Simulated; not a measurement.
# Ba on Cu(111): change of the work function, part 2 of 3

How does Ba on the fcc site change the work function of Cu(111) as the layer fills?

Plane-wave DFT, PBE, built-in PAW.

So far, work function, upper face (eV): step 2 (the clean slab) 4.79.

## 3. The covered slab, k-mesh 4×4×1, coverage 0.111 ML

System of this step: Ba/Cu(111). The cell holds 37 atoms: 36 Cu and 1 Ba. Cell: a = 7.658 Å, b = 7.658 Å, c = 27.509 Å, α = 90.0°, β = 90.0°, γ = 60.0°. Vacuum lies along c.

The clean slab as it ended is repeated in the plane and the adsorbate is set on one face; the cell's size fixes the coverage, and the k-mesh shrinks with it to keep the sampling density about even. Adsorbate and upper layers relax, since the dipole depends on the height.

The input, input.yaml:

```yaml
crystal:
  lattice:
    - [7.6579664403, 1.0e-10, 0.0]
    - [3.8289832201, 6.6319934787, 0.0]
    - [0.0, 0.0, 27.5088014099]
  atoms:
    - { symbol: Cu, position: [0.0, 0.0, 0.3271680167] }
    - { symbol: Cu, position: [0.1111111111, 0.1111111111, 0.4029341121] }
    - { symbol: Cu, position: [0.2222222222, 0.2222222222, 0.4787002075] }
    - { symbol: Cu, position: [0.0, 0.0, 0.554466303] }
    - { symbol: Cu, position: [0.0, 0.3333333333, 0.3271680167] }
    - { symbol: Cu, position: [0.1111111111, 0.4444444444, 0.4029341121] }
    - { symbol: Cu, position: [0.2222222222, 0.5555555556, 0.4787002075] }
    - { symbol: Cu, position: [0.0, 0.3333333333, 0.554466303] }
    - { symbol: Cu, position: [0.0, 0.6666666667, 0.3271680167] }
    - { symbol: Cu, position: [0.1111111111, 0.7777777778, 0.4029341121] }
    - { symbol: Cu, position: [0.2222222222, 0.8888888889, 0.4787002075] }
    - { symbol: Cu, position: [0.0, 0.6666666667, 0.554466303] }
    - { symbol: Cu, position: [0.3333333333, 0.0, 0.3271680167] }
    - { symbol: Cu, position: [0.4444444444, 0.1111111111, 0.4029341121] }
    - { symbol: Cu, position: [0.5555555556, 0.2222222222, 0.4787002075] }
    - { symbol: Cu, position: [0.3333333333, 0.0, 0.554466303] }
    - { symbol: Cu, position: [0.3333333333, 0.3333333333, 0.3271680167] }
    - { symbol: Cu, position: [0.4444444444, 0.4444444444, 0.4029341121] }
    - { symbol: Cu, position: [0.5555555556, 0.5555555556, 0.4787002075] }
    - { symbol: Cu, position: [0.3333333333, 0.3333333333, 0.554466303] }
    - { symbol: Cu, position: [0.3333333333, 0.6666666667, 0.3271680167] }
    - { symbol: Cu, position: [0.4444444444, 0.7777777778, 0.4029341121] }
    - { symbol: Cu, position: [0.5555555556, 0.8888888889, 0.4787002075] }
    - { symbol: Cu, position: [0.3333333333, 0.6666666667, 0.554466303] }
    - { symbol: Cu, position: [0.6666666667, 0.0, 0.3271680167] }
    - { symbol: Cu, position: [0.7777777778, 0.1111111111, 0.4029341121] }
    - { symbol: Cu, position: [0.8888888889, 0.2222222222, 0.4787002075] }
    - { symbol: Cu, position: [0.6666666667, 0.0, 0.554466303] }
    - { symbol: Cu, position: [0.6666666667, 0.3333333333, 0.3271680167] }
    - { symbol: Cu, position: [0.7777777778, 0.4444444444, 0.4029341121] }
    - { symbol: Cu, position: [0.8888888889, 0.5555555556, 0.4787002075] }
    - { symbol: Cu, position: [0.6666666667, 0.3333333333, 0.554466303] }
    - { symbol: Cu, position: [0.6666666667, 0.6666666667, 0.3271680167] }
    - { symbol: Cu, position: [0.7777777778, 0.7777777778, 0.4029341121] }
    - { symbol: Cu, position: [0.8888888889, 0.8888888889, 0.4787002075] }
    - { symbol: Cu, position: [0.6666666667, 0.6666666667, 0.554466303] }
    - { symbol: Ba, position: [0.1111111111, 0.1111111111, 0.6728319833] }
kpoints:
  mp_grid: { grid: [4, 4, 1] }
hamiltonian:
  xc: pbe
scf:
  occupations: { method: fermi_dirac, width: 0.1 }
  convergence: { dr2_threshold: 1.0e-08 }
efield:
  axis: 3
  dipole_correction: true
  ramp_position: 0.97
  ramp_width: 0.06
relax:
  f_tol: 0.02
  max_steps: 60
  constraints:
    - { sites: [0, 1, 4, 5, 8, 9, 12, 13, 16, 17, 20, 21, 24, 25, 28, 29, 32, 33] }
output:
  write_potential: true
  write_density: true
  volumetric_format: npy
```

On the command line:

```console
dft run input.yaml --threads 4 --pin off --max-ram 16384MiB --backend cpu --events-out ev --progress --plain --runs-dir out
```

Numbers of over 12 decimals in the logs are rounded to 6 here.

The log of the run:

```text
[...]
Crystal: 37 atoms, lattice volume = 1397.106 Å³
Basis set: ecut = 420 eV, 27253 PW (Γ), exchange–correlation on 108×108×384 points (8 copies of the dense FFT grid, shifted against one another)
Bands: 417, of which v1, the nominal top of the filled ones, is band 347 counted from 1 (346 counted from 0)
Symmetry: 6 space group operations
[...]
k-points: 4 of 16 (time reversal used)
[...]
SCF iter   1: F=—  HF=-244448.901085 eV  |F-HF|=—  |Δ(HF+E_count)|=         —  Δρ=8.10e-3  dr2=3.22e1  ethr=1.77e-3  p=1.095 e·Å  D=1.42e-1 V/Å  ΔV_dip=-3.90 eV  dr2_dipole=2.25e1  V_vac-E_F(+/−)=1.07/4.97 eV  ⟨swp⟩=10.0  Hψ=7390  notcnv=0  defer=149
[...]
SCF iter  18: F=-244448.095855 eV  HF=-244448.095855 eV  |F-HF|=4.37e-9  |Δ(HF+E_count)|=   4.51e-9  Δρ=4.49e-7  dr2=4.35e-9  ethr=1.44e-12  p=0.712 e·Å  D=9.22e-2 V/Å  ΔV_dip=-2.54 eV  dr2_dipole=1.09e-9  V_vac-E_F(+/−)=2.24/4.78 eV  ⟨swp⟩=8.5  Hψ=11010  notcnv=0
SCF 1 converged in 18 iterations: F = -244448.095855 eV  dr2 = 4.35e-9
[...]
relax step   1: F+E_penalty+E_count = -244448.09585465 eV  Δ(F+E_penalty+E_count) = +0.000e0 eV  max|allowed force component| = 1.445e0 eV/Å  Δτ_max = 0.0000 Å  (18 SCF iters, accepted)
[...]
iter 1 solved again at ethr=9.43e-6 eV; its pass at ethr=3.10e-3 eV (dr2=6.55e-2 eV) is discarded
[...]
SCF iter  14: F=-244448.372785 eV  HF=-244448.372785 eV  |F-HF|=1.01e-8  |Δ(HF+E_count)|=   7.33e-9  Δρ=4.58e-7  dr2=4.13e-9  ethr=1.44e-12  p=0.759 e·Å  D=9.83e-2 V/Å  ΔV_dip=-2.70 eV  dr2_dipole=2.10e-10  V_vac-E_F(+/−)=2.08/4.79 eV  ⟨swp⟩=9.2  Hψ=11768  notcnv=0
SCF 2 converged in 14 iterations: F = -244448.372785 eV  dr2 = 4.13e-9
[...]
relax step   2: F+E_penalty+E_count = -244448.37278513 eV  Δ(F+E_penalty+E_count) = -2.769e-1 eV  max|allowed force component| = 1.334e0 eV/Å  Δτ_max = 0.1959 Å  (14 SCF iters, accepted)
SCF iter   1: F=—  HF=-244448.634552 eV  |F-HF|=—  |Δ(HF+E_count)|=         —  Δρ=1.62e-3  dr2=1.18e-1  ethr=8.88e-5  p=0.759 e·Å  D=9.83e-2 V/Å  ΔV_dip=-2.70 eV  dr2_dipole=8.48e-3  V_vac-E_F(+/−)=2.09/4.80 eV  ⟨swp⟩=7.8  Hψ=6291  notcnv=0  defer=131
[...]
SCF iter  13: F=-244448.619028 eV  HF=-244448.619028 eV  |F-HF|=1.84e-8  |Δ(HF+E_count)|=   3.68e-8  Δρ=6.40e-7  dr2=5.10e-9  ethr=1.44e-12  p=0.810 e·Å  D=1.05e-1 V/Å  ΔV_dip=-2.89 eV  dr2_dipole=5.14e-10  V_vac-E_F(+/−)=1.91/4.79 eV  ⟨swp⟩=9.2  Hψ=12922  notcnv=0
SCF 3 converged in 13 iterations: F = -244448.619028 eV  dr2 = 5.10e-9
relax step   3: F+E_penalty+E_count = -244448.61902790 eV  Δ(F+E_penalty+E_count) = -2.462e-1 eV  max|allowed force component| = 9.767e-1 eV/Å  Δτ_max = 0.1956 Å  (13 SCF iters, accepted)
[...]
relax step   4: F+E_penalty+E_count = -244448.75927048 eV  Δ(F+E_penalty+E_count) = -1.402e-1 eV  max|allowed force component| = 3.401e-1 eV/Å  Δτ_max = 0.1950 Å  (13 SCF iters, accepted)
[...]
relax step   5: F+E_penalty+E_count = -244448.80274513 eV  Δ(F+E_penalty+E_count) = -4.347e-2 eV  max|allowed force component| = 7.351e-2 eV/Å  Δτ_max = 0.1879 Å  (14 SCF iters, accepted)
SCF iter   1: F=—  HF=-244448.813319 eV  |F-HF|=—  |Δ(HF+E_count)|=         —  Δρ=1.24e-3  dr2=1.66e-2  ethr=1.56e-5  p=0.851 e·Å  D=1.10e-1 V/Å  ΔV_dip=-3.03 eV  dr2_dipole=1.49e-3  V_vac-E_F(+/−)=1.75/4.78 eV  ⟨swp⟩=4.0  Hψ=3980  notcnv=0  defer=165
[...]
SCF iter  12: F=-244448.808344 eV  HF=-244448.808344 eV  |F-HF|=8.91e-9  |Δ(HF+E_count)|=   3.16e-8  Δρ=3.37e-7  dr2=1.26e-9  ethr=1.44e-12  p=0.851 e·Å  D=1.10e-1 V/Å  ΔV_dip=-3.03 eV  dr2_dipole=2.30e-10  V_vac-E_F(+/−)=1.76/4.79 eV  ⟨swp⟩=8.8  Hψ=11624  notcnv=0
SCF 6 converged in 12 iterations: F = -244448.808344 eV  dr2 = 1.26e-9
relax step   6: F+E_penalty+E_count = -244448.80834434 eV  Δ(F+E_penalty+E_count) = -5.599e-3 eV  max|allowed force component| = 1.762e-2 eV/Å  Δτ_max = 0.0318 Å  (12 SCF iters, accepted)
NSCF: frozen V_eff on 4 k-points
[...]
WARN: The output density's exchange-correlation potential varies sharply where the density is thin. Do not read a vacuum level from v_tot or v_xc, or from such a field of the output density. On a cell that repeats whose density bears no net charge and no dipole along the vacuum's axis use v_es (v_loc + v_h of the components); under efield.dipole_correction with no amplitude use v_es + v_field, which holds any externa [...]
SCF converged after 12 iterations
Free energy (F): -244448.808344 eV
[...]
Internal energy: -244448.339770 eV  (E = F + TS)
E sigma→0 (E₀):  -244448.574057 eV
Entropy (-TS):   -0.468575 eV (-12.664 meV/atom)
Fermi energy:    3.317191 eV
Dipole field:    D = 0.110179 V/Å  (p = 0.850681 e·Å, saw-weighted, corrected)
Work function:   Φ+ = 1.7566 eV   Φ− = 4.7875 eV
[...]
--- Forces (eV/Å), atoms counted from 1 ---
  atom   1  Cu    -0.00474659    -0.00274045     0.00398375
  atom   2  Cu    -0.00000000     0.00000000    -0.08365174
  atom   3  Cu     0.00023604     0.00013628     0.00290865
  atom   4  Cu     0.00306883     0.00177179     0.00854375
  atom   5  Cu    -0.00000000     0.00548089     0.00398375
  atom   6  Cu     0.02155923     0.03324047     0.00575086
  atom   7  Cu     0.00100312    -0.00057915    -0.00546822
  atom   8  Cu     0.00000000    -0.00354358     0.00854375
  atom   9  Cu    -0.00541088     0.00312397    -0.00072105
  atom  10  Cu    -0.01800748    -0.03529107     0.00575086
  atom  11  Cu     0.00000000    -0.00027256     0.00290865
  atom  12  Cu    -0.00092514     0.00053413     0.00185721
  atom  13  Cu     0.00474659    -0.00274045     0.00398375
  atom  14  Cu     0.03956671     0.00205060     0.00575086
  atom  15  Cu    -0.00000000     0.00115831    -0.00546822
  atom  16  Cu    -0.00306883     0.00177179     0.00854375
  atom  17  Cu     0.00439823     0.00253932     0.00880079
  atom  18  Cu     0.00000000    -0.00000000     0.10539609
  atom  19  Cu    -0.00100312    -0.00057915    -0.00546822
  atom  20  Cu    -0.00369207    -0.00213162    -0.00069775
  atom  21  Cu     0.00000000    -0.00507863     0.00880079
  atom  22  Cu     0.01800748    -0.03529107     0.00575086
  atom  23  Cu     0.00128076    -0.00073945     0.00274129
  atom  24  Cu    -0.00000000     0.00426324    -0.00069775
  atom  25  Cu     0.00000000    -0.00624794    -0.00072105
  atom  26  Cu    -0.03956671     0.00205060     0.00575086
  atom  27  Cu    -0.00023604     0.00013628     0.00290865
  atom  28  Cu     0.00000000    -0.00106826     0.00185721
  atom  29  Cu    -0.00439823     0.00253932     0.00880079
  atom  30  Cu    -0.02155923     0.03324047     0.00575086
  atom  31  Cu    -0.00000000     0.00147890     0.00274129
  atom  32  Cu     0.00369207    -0.00213162    -0.00069775
  atom  33  Cu     0.00541088     0.00312397    -0.00072105
  atom  34  Cu    -0.00000000     0.00000000    -0.10468266
  atom  35  Cu    -0.00128076    -0.00073945     0.00274129
  atom  36  Cu     0.00092514     0.00053413     0.00185721
  atom  37  Ba    -0.00000000     0.00000000    -0.01761621
  max |Σ_I F_I| component: 2.04e-4 eV/Å
--- Band table (eV) ---
  k-point 0: bands = [... 343 lower, 1.7326, 2.6584, 2.6584, 2.7138, 2.7701, 2.7790, 2.7790, 2.8317, ... 66 higher]
  k-point 1: bands = [... 343 lower, 2.3270, 2.5063, 2.5437, 2.5996, 3.2497, 3.4791, 3.4792, 3.7700, ... 66 higher]
  k-point 2: bands = [... 343 lower, 3.1257, 3.1309, 3.1334, 3.1397, 3.6287, 3.6319, 3.6418, 3.6824, ... 66 higher]
  k-point 3: bands = [... 343 lower, 3.0789, 3.1507, 3.4029, 3.4345, 3.4882, 3.5221, 3.6449, 3.6845, ... 66 higher]
--- Relaxed structure (6 steps of the walk, 6 accepted, 0 SCFs on fresh bases) ---
  F+E_penalty+E_count = -244448.80834434 eV   max|allowed force component| = 1.762e-2 eV/Å
  atoms:
    - { symbol: Cu, position: [1.1111113280699718e-11, 1.1111113280699717e-11, 0.327168] }
    - { symbol: Cu, position: [0.111111, 0.111111, 0.402934] }
    - { symbol: Cu, position: [0.222836, 0.222836, 0.477713] }
    - { symbol: Cu, position: [-0.00190884, -0.00190884, 0.551866] }
    - { symbol: Cu, position: [1.1111167541599798e-11, 0.333333, 0.327168] }
    - { symbol: Cu, position: [0.111111, 0.444444, 0.402934] }
    - { symbol: Cu, position: [0.222563, 0.555385, 0.479645] }
    - { symbol: Cu, position: [-0.00190884, 0.337151, 0.551866] }
    - { symbol: Cu, position: [-2.2222168549745902e-11, 0.666667, 0.327168] }
    - { symbol: Cu, position: [0.111111, 0.777778, 0.402934] }
    - { symbol: Cu, position: [0.222836, 0.887662, 0.477713] }
    - { symbol: Cu, position: [-5.683537261047533e-5, 0.666695, 0.556013] }
    - { symbol: Cu, position: [0.333333, 1.1111113280699715e-11, 0.327168] }
    - { symbol: Cu, position: [0.444444, 0.111111, 0.402934] }
    - { symbol: Cu, position: [0.555385, 0.222563, 0.479645] }
    - { symbol: Cu, position: [0.337151, -0.00190884, 0.551866] }
    - { symbol: Cu, position: [0.333333, 0.333333, 0.327168] }
    - { symbol: Cu, position: [0.444444, 0.444444, 0.402934] }
    - { symbol: Cu, position: [0.555385, 0.555385, 0.479645] }
    - { symbol: Cu, position: [0.332541, 0.332541, 0.556426] }
    - { symbol: Cu, position: [0.333333, 0.666667, 0.327168] }
    - { symbol: Cu, position: [0.444444, 0.777778, 0.402934] }
    - { symbol: Cu, position: [0.557922, 0.887706, 0.478186] }
    - { symbol: Cu, position: [0.332541, 0.668251, 0.556426] }
    - { symbol: Cu, position: [0.666667, -2.2222204306928896e-11, 0.327168] }
    - { symbol: Cu, position: [0.777778, 0.111111, 0.402934] }
    - { symbol: Cu, position: [0.887662, 0.222836, 0.477713] }
    - { symbol: Cu, position: [0.666695, -5.6835372610413085e-5, 0.556013] }
    - { symbol: Cu, position: [0.666667, 0.333333, 0.327168] }
    - { symbol: Cu, position: [0.777778, 0.444444, 0.402934] }
    - { symbol: Cu, position: [0.887706, 0.557922, 0.478186] }
    - { symbol: Cu, position: [0.668251, 0.332541, 0.556426] }
    - { symbol: Cu, position: [0.666667, 0.666667, 0.327168] }
    - { symbol: Cu, position: [0.777778, 0.777778, 0.402934] }
    - { symbol: Cu, position: [0.887706, 0.887706, 0.478186] }
    - { symbol: Cu, position: [0.666695, 0.666695, 0.556013] }
    - { symbol: Ba, position: [0.111111, 0.111111, 0.645838] }
```

Run time: 22 min. Hardware: 4 threads of Arm Neoverse V1, shared host; peak memory 10 GiB.

Relaxation path:

| step | energy less that of the first step (eV) | largest force component (eV/Å) |
| --- | --- | --- |
| 1 | 0.0000 | 1.4453 |
| 2 | -0.2769 | 1.3343 |
| 3 | -0.5232 | 0.9767 |
| 4 | -0.6634 | 0.3401 |
| 5 | -0.7069 | 0.0735 |
| 6 | -0.7125 | 0.0176 |

The run keeps the 6 symmetry operations that it works with, so distortions that break them were not tested.

The atoms that moved most (Å):

| atom | dx | dy | dz | length |
| --- | --- | --- | --- | --- |
| Ba37 | 0.000 | 0.000 | -0.743 | 0.743 |
| Cu4 | -0.022 | -0.013 | -0.072 | 0.076 |
| Cu16 | 0.022 | -0.013 | -0.072 | 0.076 |
| Cu8 | 0.000 | 0.025 | -0.072 | 0.076 |
| Cu20 | -0.009 | -0.005 | 0.054 | 0.055 |
| Cu32 | 0.009 | -0.005 | 0.054 | 0.055 |
| Cu24 | 0.000 | 0.011 | 0.054 | 0.055 |
| Cu12 | 0.000 | 0.000 | 0.043 | 0.043 |

The relaxed structure:

```xyz
37
Lattice="7.6580 0.0000 0.0000 3.8290 6.6320 0.0000 0.0000 0.0000 27.5088" Properties=species:S:1:pos:R:3
Cu    0.0000    0.0000    9.0000
Cu    1.2763    0.7369   11.0842
Cu    2.5597    1.4778   13.1413
Cu   -0.0219   -0.0127   15.1812
Cu    1.2763    2.2107    9.0000
Cu    2.5527    2.9476   11.0842
Cu    3.8309    3.6833   13.1945
Cu    1.2763    2.2360   15.1812
Cu    2.5527    4.4213    9.0000
Cu    3.8290    5.1582   11.0842
Cu    5.1053    5.8870   13.1413
Cu    2.5523    4.4215   15.2953
Cu    2.5527    0.0000    9.0000
Cu    3.8290    0.7369   11.0842
Cu    5.1053    1.4760   13.1945
Cu    2.5746   -0.0127   15.1812
Cu    3.8290    2.2107    9.0000
Cu    5.1053    2.9476   11.0842
Cu    6.3797    3.6833   13.1945
Cu    3.8199    2.2054   15.3066
Cu    5.1053    4.4213    9.0000
Cu    6.3816    5.1582   11.0842
Cu    7.6716    5.8873   13.1543
Cu    5.1053    4.4318   15.3066
Cu    5.1053    0.0000    9.0000
Cu    6.3816    0.7369   11.0842
Cu    7.6509    1.4778   13.1413
Cu    5.1053   -0.0004   15.2953
Cu    6.3816    2.2107    9.0000
Cu    7.6580    2.9476   11.0842
Cu    8.9343    3.7001   13.1543
Cu    6.3907    2.2054   15.3066
Cu    7.6580    4.4213    9.0000
Cu    8.9343    5.1582   11.0842
Cu   10.1970    5.8873   13.1543
Cu    7.6583    4.4215   15.2953
Ba    1.2763    0.7369   17.7662
```

This step gave:

```yaml
energy_at_zero_smearing: -244448.5741 eV
work_function_upper_face: 1.757 eV
work_function_lower_face: 4.787 eV
dipole_along_the_normal: 0.8507 e·Å
step_between_the_vacuum_levels: -3.031 eV
```

Running mean over 2.084 Å of the planar mean; the ramp of the sawtooth is left out. Table of electron's electrostatic potential energy less the Fermi level by z:

z (Å), electron's electrostatic potential energy less the Fermi level (eV) and a bar from the least value:
```
      3.5       4.79 ##############################
      4.0       4.79 ##############################
      4.5       4.79 ##############################
      5.0       4.78 ##############################
      5.5       4.77 ##############################
      6.0       4.73 ##############################
      6.5       4.59 ##############################
      7.0       4.10 ############################
      7.5       1.98 ########################
      8.0      -2.78 #############
      8.5      -7.13 ####
      9.0      -8.58 #
      9.5      -8.78 
     10.0      -8.81 
     10.5      -8.84 
     11.0      -8.86 
     11.5      -8.87 
     12.0      -8.88 
     12.5      -8.86 
     13.0      -8.84 
     13.5      -8.82 
     14.0      -8.72 
     14.5      -8.69 
     15.0      -8.72 
     15.5      -8.34 #
     16.0      -5.98 ######
     16.5      -2.01 ###############
     17.0       0.27 ####################
     17.5       0.14 ####################
     18.0      -0.19 ###################
     18.5       0.01 ####################
     19.0       0.60 #####################
     19.5       1.19 ######################
     20.0       1.51 #######################
     20.5       1.64 #######################
     21.0       1.70 #######################
     21.5       1.73 #######################
     22.0       1.74 #######################
     22.5       1.75 #######################
     23.0       1.75 #######################
     23.5       1.76 #######################
     24.0       1.76 #######################
```

The relaxation took 6 steps and lowered the energy by 0.71 eV; the largest force on the free atoms ends at 0.018 eV/Å.

The covered face has 1.76 eV, -3.03 eV against the clean one; the bare back face has moved by +0.00 eV, a measure of how thin the slab is.

(Continued in part 3 of 3.)

[Logs are printed without paths, hosts, clocks, repeated set-up lines and the standing remarks that a program may print on its own settings, such as how far it seeks lower states.]

[Hosts, paths, dates, database ids (printed as entryN), source tags and the programs' standing remarks are cut or masked in the printed files.]

[Maps of the electrostatic potential energy from the program leave out the sawtooth potential of an applied field or a dipole correction, so their vacuum need not be flat; planar profiles and work functions include it.]
